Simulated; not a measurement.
# Honeycomb GaP monolayer in a perpendicular field, part 2 of 2

Aim: how the honeycomb GaP monolayer screens a field along its normal, and what the field does to its bands. A positive field points along +c.

Plane-wave DFT, PBE-D3(BJ), built-in PAW (set soft_1); PAW set soft_1.

So far. Step 2 (Relaxation): The lattice constant a goes from 3.900 to 3.881 Å.

## 3. Atoms held, field 0

A sawtooth potential applies the field, turning back in the middle of the vacuum. With the dipole correction the typed value is the field outside the slab. The induced dipole is small, so the SCF threshold is tight.

The cell differs from the one that the last finished run ended in (c 31.800 → 18.398 Å).

Contents of input.yaml:

```yaml
crystal:
  lattice:
    - [3.8811821851, 0.0, 0.0]
    - [-1.9405910925, 3.361202369, 0.0]
    - [0.0, 0.0, 18.3980299044]
  atoms:
    - { symbol: P, position: [0.6666666667, 0.3333333333, 0.4891828118] }
    - { symbol: Ga, position: [0.3333333333, 0.6666666667, 0.5108171882] }
kpoints:
  mp_grid: { grid: [12, 12, 1] }
  band_path:
    path: [[0, 0, 0], [0.5, 0, 0], [0.33333333, 0.33333333, 0], [0, 0, 0]]
    npoints: 16
hamiltonian:
  xc: pbe
  dispersion: d3bj
  pseudopotentials: { kind: paw, paw: { folder: soft_1 } }
scf:
  occupations: { method: fermi_dirac, width: 0.02585 }
  convergence: { dr2_threshold: 1.0e-10 }
efield:
  axis: 3
  dipole_correction: true
  ramp_position: 0.97
  ramp_width: 0.06
  amplitude: 0
output:
  dos: { projected: true, e_range: [-6, 5] }
  write_potential: true
  write_density: true
  volumetric_format: npy
  elf: true
```

Run with:

```console
> dft run input.yaml --threads 2 --pin off --max-ram 3072MiB --backend cpu --events-out ev --progress --plain --runs-dir out
```

Numbers of over 12 decimals in the logs are rounded to 6 here.

What it wrote:

```text
[...]
Crystal: 2 atoms, lattice volume = 240.010 Å³
Basis set: ecut = 420 eV, 4765 PW (Γ)
Bands: 13, of which v1, the nominal top of the filled ones, is band 9 counted from 1 (8 counted from 0)
Symmetry: 6 space group operations
[...]
k-points: 19 of 144 (time reversal used)
[...]
SCF iter   1: F=—  HF=-4539.422659 eV  |F-HF|=—  |Δ(HF+E_count)|=         —  Δρ=2.11e-2  dr2=1.76e0  ethr=3.10e-3  p=-0.000 e·Å  D=-6.05e-7 V/Å  ΔV_dip=0.00 eV  dr2_dipole=3.81e-2  V_vac-E_F(+/−)=6.03/6.03 eV  ⟨swp⟩=8.9  Hψ=2044  notcnv=0
efield: sawtooth ramp at fractional position 0.9700 (set: `efield.ramp_position`, or a place that a band, a saddle search or an elastic batch's reference lends), width 0.0600; the density the first Hamiltonian is built on has a dipole p = -0.000 e·Å; the dipole correction subtracts the counter field D = -6.05e-7 V/Å, which shifts the + side's vacuum level by +0.00 eV against the − side's; the planar-averaged density in the ramp window peaks in size at 3.3e-6 e/Å³
[...]
SCF iter   2: F=—  HF=-4539.119045 eV  |F-HF|=—  |Δ(HF+E_count)|=   3.04e-1  Δρ=1.15e-2  dr2=7.80e-1  ethr=3.10e-3  p=0.159 e·Å  D=1.20e-1 V/Å  ΔV_dip=-2.20 eV  dr2_dipole=1.02e-1  V_vac-E_F(+/−)=3.46/5.66 eV  ⟨swp⟩=3.7  Hψ=755  notcnv=0
[...]
SCF iter  10: F=-4538.952752 eV  HF=-4538.952752 eV  |F-HF|=1.91e-11  |Δ(HF+E_count)|=  7.39e-10  Δρ=9.95e-8  dr2=2.28e-11  ethr=1.00e-12  p=0.058 e·Å  D=4.40e-2 V/Å  ΔV_dip=-0.81 eV  dr2_dipole=4.15e-13  V_vac-E_F(+/−)=4.04/4.85 eV  ⟨swp⟩=3.4  Hψ=1089  notcnv=0
SCF 1 converged in 10 iterations: F = -4538.952752 eV  dr2 = 2.28e-11
[...]
NSCF: frozen V_eff on 49 k-points
efield: sawtooth ramp at fractional position 0.9700 (kept from the solve that this one continues, or follows in the run), width 0.0600; the density the first Hamiltonian is built on has a dipole p = 0.058 e·Å; the dipole correction subtracts the counter field D = 4.40e-2 V/Å, which shifts the + side's vacuum level by -0.81 eV against the − side's; the planar-averaged density in the ramp window peaks in size at 3.4e-6 e/Å³
WARN: The output density's exchange-correlation potential varies sharply where the density is thin. Do not read a vacuum level from v_tot or v_xc, or from such a field of the output density. On a cell that repeats whose density bears no net charge and no dipole along the vacuum's axis use v_es (v_loc + v_h of the components); under efield.dipole_correction with no amplitude use v_es + v_field, which holds any externa [...]
SCF converged after 10 iterations
Free energy (F): -4538.952752 eV
[...]
Internal energy: -4538.952752 eV  (E = F + TS)
E sigma→0 (E₀):  -4538.952752 eV
Fermi energy:    -2.418019 eV
Dipole field:    D = 0.043994 V/Å  (p = 0.058352 e·Å, saw-weighted, corrected)
Work function:   Φ+ = 4.0420 eV   Φ− = 4.8514 eV
Levels:          The Fermi level and band energies are counted from a zero that moves with the ramp; work functions are not
[...]
--- Band table (eV; the first three rows and the last of 19) ---
  k-point 0: bands = [... 5 lower, -14.3311, -5.6083, -3.7376, -3.7376, -1.5466, 0.4690, 1.5729, 1.5729]
  k-point 1: bands = [... 5 lower, -14.2594, -5.5757, -4.4154, -3.8777, -0.9749, 0.5568, 1.5132, 1.8614]
  k-point 2: bands = [... 5 lower, -14.0470, -5.9584, -5.0706, -4.2124, -0.4260, 0.6595, 1.8423, 2.2303]
  k-point 18: bands = [... 5 lower, -12.2619, -9.4902, -6.9030, -3.3083, -1.1249, 2.4334, 2.9485, 4.3948]
```

It took 7.4 s on 2 threads of Arm Neoverse V1, shared host; peak memory 0.41 GiB.

This step gave:

| Quantity | Value |
| --- | --- |
| gap on the k-mesh | 1.762 eV |
| dipole along the normal | 0.05835 e·Å |
| gap along the path | 1.762 eV |
| smallest direct gap along the path | 2.183 eV |
| step between the vacuum levels | -0.8094 eV |
| ionisation energy, upper face | 4.932 eV |
| electron affinity, upper face | 3.171 eV |
| ionisation energy, lower face | 5.742 eV |
| gap, the smaller of path and mesh | 1.762 eV |

Running mean over a fixed 2.5 Å (it still follows the layers) of the planar mean; the ramp of the sawtooth is left out. Table of electron's electrostatic potential energy less the Fermi level by z:

| z (Å) | electron's electrostatic potential energy less the Fermi level (eV) |
| --- | --- |
| 2.80 | 4.85 |
| 3.24 | 4.85 |
| 3.68 | 4.85 |
| 4.12 | 4.85 |
| 4.56 | 4.85 |
| 5.00 | 4.85 |
| 5.45 | 4.84 |
| 5.89 | 4.82 |
| 6.33 | 4.74 |
| 6.77 | 4.46 |
| 7.21 | 3.52 |
| 7.65 | 1.38 |
| 8.10 | -0.767 |
| 8.54 | -2.17 |
| 8.98 | -3.08 |
| 9.42 | -3.19 |
| 9.86 | -2.10 |
| 10.30 | 0.0405 |
| 10.74 | 1.81 |
| 11.19 | 2.92 |
| 11.63 | 3.66 |
| 12.07 | 3.93 |
| 12.51 | 4.01 |
| 12.95 | 4.03 |
| 13.39 | 4.04 |
| 13.84 | 4.04 |
| 14.28 | 4.04 |
| 14.72 | 4.04 |
| 15.16 | 4.04 |
| 15.60 | 4.04 |

The density of states has structure finer than the step of the table below, so its rows give means over 0.25 eV, whole bins alone (the curve runs from -6 to 2.85 eV). Peaks (eV: height): -3.160: 2.86, -2.530: 3.72, -2.200: 5.56, 1.360: 6.67, 2.020: 2.51.

Density of states against energy, zero at the Fermi level of the run, which the smearing sets inside the gap; means over each step:

| energy (eV) | density of states (states/eV a cell) |
| --- | --- |
| -5.75 | 0.412 |
| -5.50 | 0.381 |
| -5.25 | 0.337 |
| -5.00 | 0.293 |
| -4.75 | 0.277 |
| -4.50 | 0.339 |
| -4.25 | 0.732 |
| -4.00 | 0.730 |
| -3.75 | 0.806 |
| -3.50 | 0.905 |
| -3.25 | 1.37 |
| -3.00 | 1.09 |
| -2.75 | 1.40 |
| -2.50 | 2.04 |
| -2.25 | 1.52 |
| -2.00 | 1.61 |
| -1.75 | 1.48 |
| -1.50 | 1.67 |
| -1.25 | 1.43 |
| -1.00 | 0.733 |
| -0.75 | 9.2e-4 |
| -0.50 | 0 |
| -0.25 | 0 |
| 0.00 | 0 |
| 0.25 | 0 |
| 0.50 | 0 |
| 0.75 | 1.4e-4 |
| 1.00 | 0.0329 |
| 1.25 | 1.34 |
| 1.50 | 2.19 |
| 1.75 | 1.47 |
| 2.00 | 2.19 |
| 2.25 | 1.92 |
| 2.50 | 0.892 |

Layers: GaP from below. Table of projected DOS per atom by energy from the Fermi level; read off at these points:

| energy from the Fermi level (eV) | projected DOS per atom (states/eV) |
| --- | --- |
| -5.96 | 0.222 |
| -5.69 | 0.201 |
| -5.51 | 0.190 |
| -5.24 | 0.166 |
| -4.97 | 0.144 |
| -4.79 | 0.139 |
| -4.52 | 0.130 |
| -4.25 | 0.382 |
| -4.07 | 0.351 |
| -3.80 | 0.395 |
| -3.62 | 0.409 |
| -3.35 | 0.533 |
| -3.08 | 0.458 |
| -2.90 | 0.626 |
| -2.63 | 1.05 |
| -2.54 | 1.57 |
| -2.36 | 0.103 |
| -2.18 | 1.59 |
| -1.91 | 0.710 |
| -1.64 | 0.756 |
| -1.46 | 0.873 |
| -1.28 | 1.03 |
| -1.19 | 0.590 |
| -0.92 | 0.146 |
| -0.74 | 0 |
| -0.47 | 0 |
| -0.20 | 0 |
| -0.02 | 0 |
| 0.25 | 0 |
| 0.52 | 0 |
| 0.70 | 0 |
| 0.97 | 0.0122 |
| 1.15 | 0.0418 |
| 1.42 | 1.24 |
| 1.69 | 0.699 |
| 1.87 | 0.743 |
| 2.05 | 1.14 |
| 2.14 | 1.07 |
| 2.41 | 0.568 |
| 2.59 | 0.301 |
| 2.86 | 0.351 |

The electronic bands at the labelled points (eV, zero at the Fermi level of the run, which the smearing sets inside the gap):

| point | band 7 | band 8 | band 9 | band 10 | band 11 | band 12 | band 13 |
| --- | --- | --- | --- | --- | --- | --- | --- |
| Γ | -3.19 | -1.32 | -1.32 | 0.87 | 2.89 | 3.99 | 3.99 |
| halfway | -4.71 | -2.40 | -2.17 | 1.92 | 2.99 | 4.52 | 5.06 |
| M | -7.06 | -2.78 | -1.32 | 1.18 | 1.79 | 5.89 | 6.54 |
| halfway | -7.02 | -3.77 | -1.13 | 1.36 | 3.24 | 5.56 | 6.48 |
| K | -7.07 | -4.49 | -0.89 | 1.29 | 4.85 | 5.37 | 6.81 |
| halfway | -5.10 | -2.82 | -2.19 | 2.53 | 3.59 | 4.08 | 4.83 |
| Γ | -3.19 | -1.32 | -1.32 | 0.87 | 2.89 | 3.99 | 3.99 |

The electronic bands as a text plot (rows in eV, shown from -7.1 to 4.0 only):

```
    3.8 |++++                       +            ++++++++++++++++
    3.3 |      ++                  +                  ++++++
    2.8 |++++++  +++++            +                         +++++
    2.4 |             +++       ++               +++++++++
    1.9 |    +++++++++   +++++++               ++         +++
    1.5 |  ++         ++++++   ++++++++++++++++              ++
    1.0 |++                 +++                                ++
    0.5 |
    0.1 |
   -0.4 |
   -0.8 |                            ********
   -1.3 |****             ***********        ***             ****
   -1.8 |  * ****     ****                      ****     ******
   -2.2 |   *    *****                              *****   *
   -2.7 |    ******   *********                     ********
   -3.2 |******                ***                 *      *******
   -3.6 |      **                 **            ***      *
   -4.1 |        **                 ***      ***       **
   -4.5 |          *                   ******         *
   -5.0 |           *                               **
   -5.5 |            *                             *
   -5.9 |             **                         **
   -6.4 |               *                      **
   -6.8 |                **********************
         Γ                   M           K                      Γ
```

Electrostatic potential energy in the ca plane at fractional y = 0.333, with atoms of P within 0.2 Å of it. With pseudopotentials it is smooth inside the atoms' cores, unlike the true potential.

Ten even steps from '0' (-20 eV) to '9' (2 eV), each cell a mean:
```
99999999999999999998644789999999999999999999
99999999999999999996100389999999999999999999
99999999999999999984000079999999999999999999
99999999999999999995000179999999999999999999
99999999999999999997301589999999999999999999
99999999999999999999766789999999999999999999
99999999999999999999876789999999999999999999
99999999999999999999876688999999999999999999
99999999999999999999876789999999999999999999
```
Columns run along c (18.4 Å; values clipped at the 3rd and 97th percentile), rows up along a (3.9 Å). Atoms in or near the plane, at fractional coordinates: P at (0.49, 0.67).

Valence density in the ca plane at fractional y = 0.333, with atoms of P within 0.2 Å of it. It is the smooth field of the valence electrons, not physical close to the nuclei.

Ten steps, logarithmic in the rise over the least value, from '0' (0.00 e/Å³) to '9' (0.65 e/Å³), each cell a mean:
```
00000000000000001257899865310000000000000000
00000000000000001368999975310000000000000000
00000000000000002469978985310000000000000000
00000000000000002469989985310000000000000000
00000000000000001357999975310000000000000000
00000000000000001246788864310000000000000000
00000000000000000134677764210000000000000000
00000000000000000124677764210000000000000000
00000000000000000235678764210000000000000000
```
Columns run along c (18.4 Å), rows up along a (3.9 Å). Atoms in or near the plane, at fractional coordinates: P at (0.49, 0.67).

ELF in the ca plane at fractional y = 0.333, with atoms of P within 0.2 Å of it. It is the smooth field of the valence electrons, not physical close to the nuclei.

Ten even steps from '0' (0.00) to '9' (0.91), each cell a mean:
```
00000000000000002467888864210000000000000000
00000000000000014789856876420000000000000000
00000000000000025899601786421000000000000000
00000000000000025799713886421000000000000000
00000000000000013689988875310000000000000000
00000000000000001246777654210000000000000000
00000000000000000012333332100000000000000000
00000000000000000001223332100000000000000000
00000000000000000123555543100000000000000000
```
Columns run along c (18.4 Å), rows up along a (3.9 Å). Atoms in or near the plane, at fractional coordinates: P at (0.49, 0.67).

The gap is 1.76 eV, with the valence edge 4.93 eV and the conduction edge 3.17 eV under the upper vacuum level.

## 4. Atoms held, field 0.1 V/Å

Edit input.yaml of step 3 so:

```diff
@@ -23,7 +23,6 @@
   dipole_correction: true
-  ramp_position: 0.97
-  ramp_width: 0.06
-  amplitude: 0
+  ramp_position: 0.9413
+  ramp_width: 0.1256
+  amplitude: 0.1
 output:
-  dos: { projected: true, e_range: [-6, 5] }
   write_potential: true
@@ -31,2 +30 @@
   volumetric_format: npy
-  elf: true
```

What it wrote:

```text
[...]
Crystal: 2 atoms, lattice volume = 240.010 Å³
Basis set: ecut = 420 eV, 4765 PW (Γ)
Bands: 13, of which v1, the nominal top of the filled ones, is band 9 counted from 1 (8 counted from 0)
Symmetry: 6 space group operations
[...]
k-points: 19 of 144 (time reversal used)
[...]
--- Band table (eV; the first three rows and the last of 19) ---
  k-point 0: bands = [... 5 lower, -14.3317, -5.6061, -3.7382, -3.7382, -1.5487, 0.5423, 1.5721, 1.5721]
  k-point 1: bands = [... 5 lower, -14.2600, -5.5732, -4.4170, -3.8783, -0.9753, 0.6279, 1.5130, 1.8607]
  k-point 2: bands = [... 5 lower, -14.0476, -5.9569, -5.0717, -4.2131, -0.4235, 0.7151, 1.8527, 2.1514]
  k-point 18: bands = [... 5 lower, -12.2621, -9.4909, -6.9037, -3.3113, -1.1158, 2.4439, 2.9410, 4.3846]
[key lines of the parts left out:]
SCF converged after 10 iterations
Free energy (F): -4538.959686 eV
Fermi energy:    -2.420576 eV
Dipole field:    D = 0.060560 V/Å  (p = 0.080325 e·Å, saw-weighted, corrected)
```

Run time: 6.8 s. Hardware: 2 threads; peak memory 0.38 GiB; 13 s of CPU time.

The dipole is 0.0803 e·Å, 0.0220 e·Å from its value without field, and the gap 1.763 eV.

## 5. Single point, field -0.1 V/Å

Edit input.yaml of step 4 so:

```diff
@@ -25,3 +25,3 @@
   ramp_width: 0.1256
-  amplitude: 0.1
+  amplitude: -0.1
 output:
```

What it wrote:

```text
[...]
Crystal: 2 atoms, lattice volume = 240.010 Å³
Basis set: ecut = 420 eV, 4765 PW (Γ)
Bands: 13, of which v1, the nominal top of the filled ones, is band 9 counted from 1 (8 counted from 0)
Symmetry: 6 space group operations
[...]
k-points: 19 of 144 (time reversal used)
[...]
--- Band table (eV; the first three rows and the last of 19) ---
  k-point 0: bands = [... 5 lower, -14.3251, -5.6053, -3.7316, -3.7316, -1.5394, 0.3760, 1.5790, 1.5790]
  k-point 1: bands = [... 5 lower, -14.2535, -5.5730, -4.4086, -3.8717, -0.9699, 0.4676, 1.5137, 1.6860]
  k-point 2: bands = [... 5 lower, -14.0411, -5.9547, -5.0643, -4.2064, -0.4243, 0.5939, 1.7535, 2.0292]
  k-point 18: bands = [... 5 lower, -12.2565, -9.4841, -6.8970, -3.3000, -1.1287, 2.4260, 2.9611, 4.4079]
[key lines of the parts left out:]
SCF converged after 10 iterations
Free energy (F): -4538.948017 eV
Fermi energy:    -2.410281 eV
Dipole field:    D = 0.027405 V/Å  (p = 0.036350 e·Å, saw-weighted, corrected)
```

Wall time 6.9 s (2 threads); peak memory 0.38 GiB.

The dipole is 0.0364 e·Å, -0.0220 e·Å from its value without field, and the gap 1.761 eV.

## 6. Response, atoms held

This step: plane-wave DFT, PBE-D3(BJ), built-in PAW (set soft_1); response to a field along the normal, atoms held; PAW set soft_1.

The dipoles give the slope, and the difference of two potentials shows where the field is screened.

Numbers from this step:

* equivalent conductor thickness p/(ε₀AE): 3.050 Å
* distance between the outer atoms: 0.3980 Å

The dipole of the cell by applied field:

| applied field (V/Å) | dipole of the cell (e·Å) |
| --- | --- |
| -0.1000 | 0.0364 |
| 0.0000 | 0.0584 |
| 0.1000 | 0.0803 |

Local field over the applied field, running mean. From the potentials at -0.1 and 0.1 V/Å; running mean over 2.5 Å. Local field over applied field against z:

| z (Å) | local field over applied field |
| --- | --- |
| 4.12 | 0.999 |
| 4.42 | 0.999 |
| 4.86 | 0.996 |
| 5.15 | 0.992 |
| 5.59 | 0.980 |
| 5.89 | 0.963 |
| 6.18 | 0.935 |
| 6.62 | 0.859 |
| 6.92 | 0.781 |
| 7.21 | 0.684 |
| 7.65 | 0.525 |
| 7.95 | 0.422 |
| 8.39 | 0.275 |
| 8.68 | 0.190 |
| 8.98 | 0.132 |
| 9.42 | 0.127 |
| 9.71 | 0.176 |
| 10.01 | 0.254 |
| 10.45 | 0.394 |
| 10.74 | 0.497 |
| 11.19 | 0.661 |
| 11.48 | 0.762 |
| 11.77 | 0.843 |
| 12.22 | 0.924 |
| 12.51 | 0.955 |
| 12.80 | 0.974 |
| 13.25 | 0.989 |
| 13.54 | 0.994 |
| 13.98 | 0.998 |
| 14.28 | 0.999 |

Electrons, planar mean, per unit field. The induced electron density by z:

z (Å), induced electron density (e/Å³ per V/Å) and a bar from the least value:
```
      4.5    0.00001 ###############
      5.0    0.00002 ###############
      5.5    0.00008 ###############
      6.0    0.00022 ################
      6.5    0.00060 ##################
      7.0    0.00147 #####################
      7.5    0.00294 ###########################
      8.0    0.00372 ##############################
      8.5    0.00142 #####################
      9.0   -0.00019 ##############
      9.5    0.00058 #################
     10.0   -0.00217 ######
     10.5   -0.00378 
     11.0   -0.00269 ####
     11.5   -0.00134 ##########
     12.0   -0.00058 #############
     12.5   -0.00023 ##############
     13.0   -0.00008 ###############
     13.5   -0.00003 ###############
     14.0   -0.00001 ###############
```

The smaller of the gaps on the path and on the k-mesh, counted as 0 under 0.03 eV. The gap stays at 1.76 eV for applied field from -0.1 to 0.1 V/Å.

By hand: between -0.1 and 0.1 V/Å the dipole changes by 0.04398 e·Å, a slope of 0.2199 e·Å²/V. A perfect conductor of thickness t has p = ε₀AEt, so t = 180.95 × 0.2199 / 13.045 = 3.05 Å (e/ε₀ = 180.95 V·Å, A in Å²).

The induced dipole is that of a conductor 3.05 Å thick.

## 7. Summary of results

| Quantity | Value |
| --- | --- |
| gap without field | 1.76 eV |
| ionisation energy, upper face | 4.93 eV |
| electron affinity, upper face | 3.17 eV |
| step between the vacuum levels | -0.809 eV |
| equivalent conductor thickness, atoms held | 3.05 Å |

What this shows: The induced dipole equals that of a perfect conductor 3.05 Å thick, while the outer atoms lie 0.40 Å apart; an out-of-plane ε follows only once a thickness t is chosen, by 1 − 1/ε = 3.05 Å / t. The two faces differ: the vacuum level above lies 0.81 eV lower than the one below. The gap stays within 0.01 eV of 1.76 eV over the fields run, up to 0.1 V/Å in size. Semilocal functionals give gaps that are too small, and excitons are not included. Spin-orbit coupling is left out.

[Logs are printed without paths, hosts, clocks, repeated set-up lines and the standing remarks that a program may print on its own settings, such as how far it seeks lower states.]

[Hosts, paths, dates, database ids (printed as entryN), source tags and the programs' standing remarks are cut or masked in the printed files.]

[Maps of the electrostatic potential energy from the program leave out the sawtooth potential of an applied field or a dipole correction, so their vacuum need not be flat; planar profiles and work functions include it.]
